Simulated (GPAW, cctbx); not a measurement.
## Bonding in AlN as X-rays see it

Question: by how much does bonding change the X-ray structure factors of AlN, how firmly does DFT give the change, and what does a routine refinement make of it?

The structure was built from the wurtzite structure type, with a starting volume within about 10 % of a database entry's, and then relaxed; it need not be the stable form. All numbers below are calculated.

## 1. Find the equilibrium geometry

The density hangs on the geometry, so cell and atoms are relaxed first, with the symmetry held. The cutoff is set higher than for the density because stress converges slowly with plane waves.

Settings: GPAW 26.7.0, PBE, 670 eV, 5×5×3 k-points (along the axes of the calculation cell), Fermi–Dirac width 0.05 eV, BFGS to 0.03 eV/Å.

```text
cell
1.0
     3.221573591    0.000000000    0.000000000
    -1.610786796    2.789964570    0.000000000
     0.000000000    0.000000000    5.193041380
Al N
2 2
Direct
0.333333333 0.666666667 0.000000000
0.666666667 0.333333333 0.500000000
0.333333333 0.666666667 0.377000000
0.666666667 0.333333333 0.877000000
```

```console
$ OMP_NUM_THREADS=1 mpirun -n 4 gpaw python run.py > gpaw.log
```

```text
BFGS:    0      -29.421496        1.229294
BFGS:    1      -29.471397        1.075931
BFGS:    2      -29.582462        0.199517
BFGS:    3      -29.593376        0.149285
BFGS:    4      -29.593781        0.111572
BFGS:    5      -29.592816        0.039569
BFGS:    6      -29.592880        0.031879
BFGS:    7      -29.593065        0.012897
cell  3.1208 3.1208 5.0020  90.00 90.00 120.00
volume 42.189 A^3, largest force 0.011 eV/A, largest stress 0.20 GPa
```

After 7 steps the volume has changed by -9.6 % and the energy by -0.172 eV; the largest stress left is 0.20 GPa. With N, O or F the basis is still incomplete for stress at this cutoff, so the printed stress understates the error and the volume may be off by a per cent or two. It took 11 s on 4 cores of AMD EPYC 9R14 (Zen 4) (shared host), peak memory 0.76 GiB.

Relaxed structure: P6_3mc (no. 186), a = 3.1208 Å, b = 3.1208 Å, c = 5.0020 Å, α = 90.00°, β = 90.00°, γ = 120.00°.

```
atom  mult.    x    y       z
 Al1      2  1/3  2/3  0.9977
  N1      2  1/3  2/3  0.3792
```

## 2. Density and charge transfer

X-rays see the whole electron density, so the PAW density is rebuilt with its core regions. Subtracting spherical free atoms from the same code cancels the cores and leaves the deformation density Δρ, the part due to bonding.

Settings: PBE, 550 eV, 7×7×4 k-points (along the axes of the calculation cell), Fermi–Dirac width 0.05 eV; primitive cell of 4 atoms.

```console
$ OMP_NUM_THREADS=1 mpirun -n 4 gpaw python run.py > gpaw.log
```

```text
|iter:   1|       0s |  -32.859678 | -0.27 |       |
|iter:   2|       0s |  -31.876062 | -1.84 | -0.56 |
|iter:   3|       1s |  -29.032059 | -0.53 | -0.61 |
...
|iter:   6|       1s |  -29.065687 | -5.00 | -2.71 |
|iter:   7|       1s |  -29.065711c| -6.51 | -3.13 |
|iter:   8|       1s |  -29.065711c| -8.23c| -4.43c|
```

```text
grid (36, 36, 56)  electrons 40.000  moved by bonding 1.312 e
deformation density beyond 0.5 A of the nuclei: max 0.279, min -0.123 e/A^3
atom        x       y       z   Voronoi charge  moment
Al1    0.3333  0.6667  0.9977      0.465       0.00
Al2    0.6667  0.3333  0.4977      0.465       0.00
N 3    0.3333  0.6667  0.3792     -0.465       0.00
N 4    0.6667  0.3333  0.8792     -0.465       0.00
mean inner potential of superposed free atoms 18.557 V
total magnetic moment 0.000 muB
```

Deformation density in a plane through the shortest contact of the Al atom at the origin, in 0.01 e/Å³ (clipped at ±99); x from -1.6 to 3.5 Å, y from 2.4 down to -2.4 Å:

```text
  2   9   7  11  12   6  -2  -4  -5  -5  -5  -6  -5  -3   0   2
 15  21   .   .  14   7   0  -3  -4  -4  -5  -5  -4  -3  -2   0
 17  24   .   .  14   7   0  -3  -4  -4  -4  -5  -5  -5  -4  -3
  5  12  15  26  22  10  -2  -4  -3  -2  -1  -1  -2  -4  -5  -5
 -3   2   8  14  10  -1  -7  -4   1   5   7  10   7  -1  -4  -5
 -5  -5  -6  -5  -3   .  -7   1  15  14   .  17  11   4  -2  -4
 -6  -8 -11  -9   .   .   .   7  24   .   .   .   9   5  -2  -4
 -5  -7  -8  -9  -5   .  -7   2  16  17   .  26  14   5  -3  -4
 -5  -5  -5  -6  -8 -11 -11  -4   3  10  17  22  13  -1  -5  -3
 -5  -5  -4  -4  -6  -8  -8  -6  -3  -2   0   1  -1  -7  -6   3
 -6  -7  -5  -5  -5  -5  -6  -6  -6  -8 -10  -4   .   .  -1  14
 -8  -8  -6  -5  -5  -5  -5  -5  -6  -9 -11  -5   .   .  -2  13
 -7  -5  -2  -1  -2  -3  -5  -5  -5  -6  -7  -8  -9 -11  -7   2
```

Atoms in or within 0.15 Å of the plane: Al (2.6, -1.8), Al (0.0, 0.0), N (1.9, 0.0), N (-0.7, 1.8) Å. Dots mark points within about 0.45 Å of a nucleus; large values next to them are atomic features.

N gains most (-0.47 e) and Al loses most (+0.47 e), as electronegativity suggests. Such charges fall far short of formal ones, since overlapping free atoms already put density on their neighbours. Along the shortest contact from the Al atom at the map's origin, Al–N at 1.90 Å, Δρ is +0.17 e/Å³ at the midpoint; the highest value on the line, +0.28, lies at the edge of the range, 0.5 Å from N, and is an atomic rather than a bond feature: the build-up leans to one atom, as in a polar bond or on the flank of an anion. At the midpoints of other shortest contacts it is +0.02 (Al–Al, 3.08 Å) and -0.05 (N–N, 3.08 Å) e/Å³. Point values carry grid noise of about 0.01 e/Å³. The run needed 8 iterations, 5.1 s.

## 3. Structure factors

The Fourier components of Δρ, added to those of the free atoms, give the static X-ray structure factors; the Mott–Bethe relation turns them into the Fourier components V of the potential that fast electrons feel.

```text
static structure factors of the conventional cell: F in electrons, V (Mott-Bethe) in volts
   h  k  l      d  |F| table  |F| free   |F| DFT   change   |V| free  |V| DFT  change %
   1  0  0  2.7027    14.205    14.194    14.700    0.506     4.607    4.206     -8.7
   0  0  2  2.5010    21.120    21.114    21.588    0.474     6.412    6.067     -5.4
   1  0  1  2.3778    11.248    11.263    11.069   -0.194     2.899    2.963      2.2
   1  0  2  1.8356     9.181     9.168     9.259    0.090     2.256    2.218     -1.7
   1  1  0  1.5604    21.311    21.275    21.325    0.050     4.953    4.940     -0.3
   1  0  3  1.4190    15.981    15.948    15.921   -0.027     3.413    3.421      0.2
   2  0  0  1.3513     9.692     9.674     9.489   -0.186     2.049    2.085      1.8
   1  1  2  1.3239    15.300    15.260    15.193   -0.067     2.958    2.976      0.6
   2  0  1  1.3046     9.325     9.281     9.430    0.149     1.318    1.295     -1.8
   0  0  4  1.2505     8.842     8.780     8.989    0.209     0.637    0.592     -7.0
   2  0  2  1.1889     7.100     7.082     6.982   -0.100     1.277    1.297      1.5
   1  0  4  1.1349     4.194     4.162     4.226    0.064     0.293    0.283     -3.6
   2  0  3  1.0498    12.750    12.733    12.762    0.029     2.253    2.251     -0.1
   2  1  0  1.0215     7.776     7.770     7.815    0.045     1.386    1.381     -0.4
```

The largest X-ray change is +0.51 e on 100, 3.6 % of |F|. For electrons V goes as (Z − F)/g², so a change of F counts against Z − F, which is small at low angle and wherever the atoms' terms cancel: |V| of 100 moves by -8.7 % (4.61 to 4.21 V) against +3.6 % in |F|. The last three rows change by 0.06 e or less, against 0.51 e at the top: the effect is concentrated at low angle. The tabulated Hartree–Fock atoms differ from the free DFT atoms by up to 0.06 e, so the choice of reference atom matters too.

## 4. Convergence

Cutoff and k-mesh: one is changed at a time, to find what the result needs.

| run | ΔF 100 (e) | ΔF 002 (e) | ΔF 004 (e) | q(N) (e) | moved (e) | time |
| --- | --- | --- | --- | --- | --- | --- |
| 550 eV 7×7×4 | +0.506 | +0.474 | +0.209 | -0.465 | 1.312 | 5.1 s |
| 250 eV 7×7×4 | +0.372 | +0.330 | +0.504 | -0.380 | 1.434 | 3.7 s |
| 350 eV 7×7×4 | +0.463 | +0.427 | +0.313 | -0.436 | 1.366 | 4 s |
| 750 eV 7×7×4 | +0.510 | +0.479 | +0.197 | -0.467 | 1.310 | 5.7 s |
| 550 eV 3×3×2 | +0.519 | +0.481 | +0.197 | -0.473 | 1.337 | 4.1 s |
| 550 eV 5×5×3 | +0.507 | +0.475 | +0.208 | -0.465 | 1.314 | 4.5 s |

Within 0.01 e of the base on all three: 550 eV 5×5×3. The largest error, 0.295 e, comes with 250 eV 7×7×4. Times are from shared hosts.

## 5. What a spherical-atom refinement makes of it

Routine crystallography fits spherical atoms. To see the bias, intensities are simulated from tabulated atoms plus the DFT change ΔF, so that bonding alone can misfit (1744 reflections of the full sphere, merged to the counts below, to 0.45 Å, 1 % proportional noise plus counting noise, assumed isotropic U as listed, Δρ smeared by the mean U) and refined with cctbx over different ranges.

| range | data | R1 | GooF | U Al1 (true 0.0124) | U N1 (true 0.0145) | largest shift (Å) | Δρ max, min (e/Å³) |
| --- | --- | --- | --- | --- | --- | --- | --- |
| all data | 213 | 0.0076 | 1.77 | 0.0124 | 0.0146 | 0.0005 | 0.13, -0.08 |
| low resolution, d > 0.84 | 41 | 0.0092 | 3.66 | 0.0123 | 0.0151 | 0.0014 | 0.13, -0.07 |
| high order, d < 0.75 | 161 | 0.0061 | 0.91 | 0.0124 | 0.0145 | 0.0003 | 0.03, -0.05 |
| occupancies free, d > 0.7 | 67 | 0.0081 | 2.79 | 0.0123 | 0.0157 | 0.0012 | 0.13, -0.08 |

With all data GooF is 1.77, so the misfit of spherical atoms stands above the noise; the top residual peak lies 0.79 Å from N and 1.12 Å from Al, between them. No U is off by more than 3 s.u. at low resolution. With Al1 held at 1 and the scale free, the other occupancies refine to N1 1.025(0.011), within three s.u. of full.

## 6. Answer

Bonding moves 1.31 e in the primitive cell of AlN and changes the structure factors of the conventional cell in the table above by at most 0.51 e (100, 3.6 %). The shortest bond, Al–N, has Δρ = +0.17 e/Å³ at its midpoint, on a slope that rises towards one atom. Within 0.01 e of the base on all three: 550 eV 5×5×3. The largest error, 0.295 e, comes with 250 eV 7×7×4. With all data GooF is 1.77, so the misfit of spherical atoms stands above the noise. Limits: static density, frozen cores, no spin–orbit coupling; the cell was relaxed below the cutoff at which stress converges for N, O or F.

[Outputs are excerpts: Python notices, other lines and further rows are left out; steps that failed or that the build refused (PBEsol, TPSS) are not shown.]

[Logs are printed without paths, hosts, clocks, repeated set-up lines and the standing remarks that a program may print on its own settings, such as how far it seeks lower states.]
